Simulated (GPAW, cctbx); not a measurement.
# YN under hydrostatic strain (PBE): the 111 structure factor

Question: how do the X-ray and electron structure factors of 111 follow the lattice constant, and does the bonding part keep its size?

YN (Fm-3m, 8 atoms in the cube) is run at 7 fixed lattice constants; settings at the smallest: PBE, 600 eV, 8×8×8 k-points, Fermi–Dirac width 0.02 eV. All densities: GPAW, PBE, all-electron density rebuilt from PAW, static atoms, no spin–orbit coupling; “free” means superposed spherical PBE atoms. F and V are absolute values.

```
 a (Å)   d (Å)  F free (e)  F crystal (e)  ΔF (e)  V free (V)  V crystal (V)  Δρ at the bond midpoint (e/Å³)
4.7040  2.7159      106.16         104.72   -1.44       7.094          7.561                           +0.03
4.7775  2.7583      106.49         105.03   -1.46       6.880          7.346                           +0.03
4.8412  2.7951      106.76         105.29   -1.47       6.702          7.167                           +0.03
4.9000  2.8290      107.01         105.53   -1.49       6.544          7.007                           +0.03
5.0274  2.9026      107.54         106.02   -1.52       6.219          6.681                           +0.03
5.0960  2.9422      107.81         106.27   -1.54       6.053          6.516                           +0.03
```

**Problem.** Fit |V(111)| of the crystal against a and predict it at a = 4.9637 Å.

Take x = a − 4.9. Least squares by hand for |V| = A + B·x, n = 6: Σx = -0.05390, Σy = 42.2780, Σx² = 0.111526, Σxy = -0.6750. B = (nΣxy − ΣxΣy)/(nΣx² − (Σx)²) = -2.6582, A = (Σy − BΣx)/n = 7.0225. Residuals: +0.018, -0.002, -0.012, -0.015, -0.003, +0.015 V.

At x = 0.0637 the line gives 6.853 V.

A parabola through the same points has an x² coefficient of +0.8144 (r.m.s. residual 0.000, against 0.012 for the line) and gives 6.841 V.

The withheld run gives 6.841 V: the line misses by +0.012 and the parabola by 0.000 V, on a range of 1.045 V across the series. Its full row: a (Å) 4.9637, d (Å) 2.8658, F free (e) 107.28, F crystal (e) 105.78, ΔF (e) -1.50, V free (V) 6.378, V crystal (V) 6.841, Δρ at the bond midpoint (e/Å³) +0.03.

|V| falls by 0.130 V, or 1.9 %, for each per cent of expansion. The bonding part ΔF goes from -1.44 e at the smallest cell to -1.54 e at the largest, so it grows as the cell expands. In V it is worth +6.6 to +7.6 %.

Wall times in the study that this comes from, which may hold more runs than are used here (YN), on shared hosts:

| program | run | level | atoms | k-mesh | cutoff | hardware | runs | wall time |
| --- | --- | --- | --- | --- | --- | --- | --- | --- |
| GPAW | SCF and density | PBE | 2 | 8×8×8 | 600 eV | 4 MPI ranks of Arm Neoverse N1 | 7 | 9.8 to 14 s each |
| cctbx | structure factors | – | – | – | – | 1 thread of Arm Neoverse N1 | 7 | 0.41 to 0.61 s each |

Each time is that of one step. Some steps read the files of earlier runs, which need not all be listed here.

[Logs are printed without paths, hosts, clocks, repeated set-up lines and the standing remarks that a program may print on its own settings, such as how far it seeks lower states.]
